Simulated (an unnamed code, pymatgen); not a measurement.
**Indexing a powder pattern**

Radiation: Cu Kα1 X-rays, λ = 1.54056 Å. One phase. Its formula is Ti2Si2Pb.

Calculated pattern (pymatgen): kinematic powder X-ray diffraction, neutral independent atoms without anomalous dispersion, Lorentz-polarisation factor of an unpolarised beam without monochromator, no thermal factor. Listed are lines of intensity 1 or more between 10° and 90°, the first 20.

```tsv
2θ (°)	I
16.831	17.3
22.281	74.8
29.298	21.4
32.896	64.4
33.978	100.0
34.039	15.7
41.912	37.4
45.466	7.0
45.514	1.8
47.971	21.9
48.063	26.4
54.279	31.6
55.052	15.8
60.768	12.2
60.885	14.8
63.544	2.9
65.564	4.4
65.639	21.1
65.714	5.8
68.873	4.4
```

Find the lattice, the cell and the symmetry.

A cell with tetragonal axes accounts for every line: 1/d² = (h² + k²)/a² + l²/c². Least squares over the listed lines gives 1/a² = 0.053896 and 1/c² = 0.009025 Å⁻².

```
2θ (°)  1/d² obs  hkl  1/d² calc
16.831   0.03610  002    0.03610
22.281   0.06292  101    0.06292
29.298   0.10779  110    0.10779
32.896   0.13512  103    0.13512
33.978   0.14389  112    0.14389
34.039   0.14439  004    0.14439
41.912   0.21559  200    0.21559
45.466   0.25169  202    0.25168
45.514   0.25219  114    0.25219
47.971   0.27851  211    0.27851
48.063   0.27951  105    0.27951
54.279   0.35070  213    0.35070
55.052   0.35997  204    0.35998
60.768   0.43117  220    0.43117
60.885   0.43267  116    0.43268
63.544   0.46727  222    0.46727
65.564   0.49409  301    0.49409
65.639   0.49510  215    0.49510
65.714   0.49610  107    0.49610
68.873   0.53896  310    0.53896
```

Cell: a = 4.3075 Å, c = 10.5266 Å; volume 195.3 Å³.

All indices obey h+k+l=2n, so the lattice is body-centred (I). The space group sets no further condition on zones or rows. Absences alone leave I4, I-4, I4/m, I422, I4mm, I-4m2, I-42m and I4/mmm; intensities must choose among them.

In the model, 2 formula units of Ti2Si2Pb fill the cell, 19.5 Å³ a site, density 6.11 g/cm³.

Structure used (Ti₂Si₂Pb, I4/mmm (no. 139)):

```csv
site,atom,x,y,z
2a,Pb,0,0,0
4d,Ti,1/2,0,1/4
4e,Si,0,0,0.3856
```

A made-up structure: cell and coordinates come from a PBE relaxation of a made-up starting structure.

Run times and hardware (Ti2Si2Pb), all on 4 threads of Arm Neoverse V2, shared host:

| program | run | level | atoms | k-mesh | cutoff | wall time |
| --- | --- | --- | --- | --- | --- | --- |
| pymatgen | X-ray powder pattern | – | – | – | – | 1.1 s |
| unnamed code | cell relaxation | PBE | 5 | 9×9×9 | 420 eV | 13 s |

[Logs are printed without paths, hosts, clocks, repeated set-up lines and the standing remarks that a program may print on its own settings, such as how far it seeks lower states.]

[A formula made up here can match a known compound.]
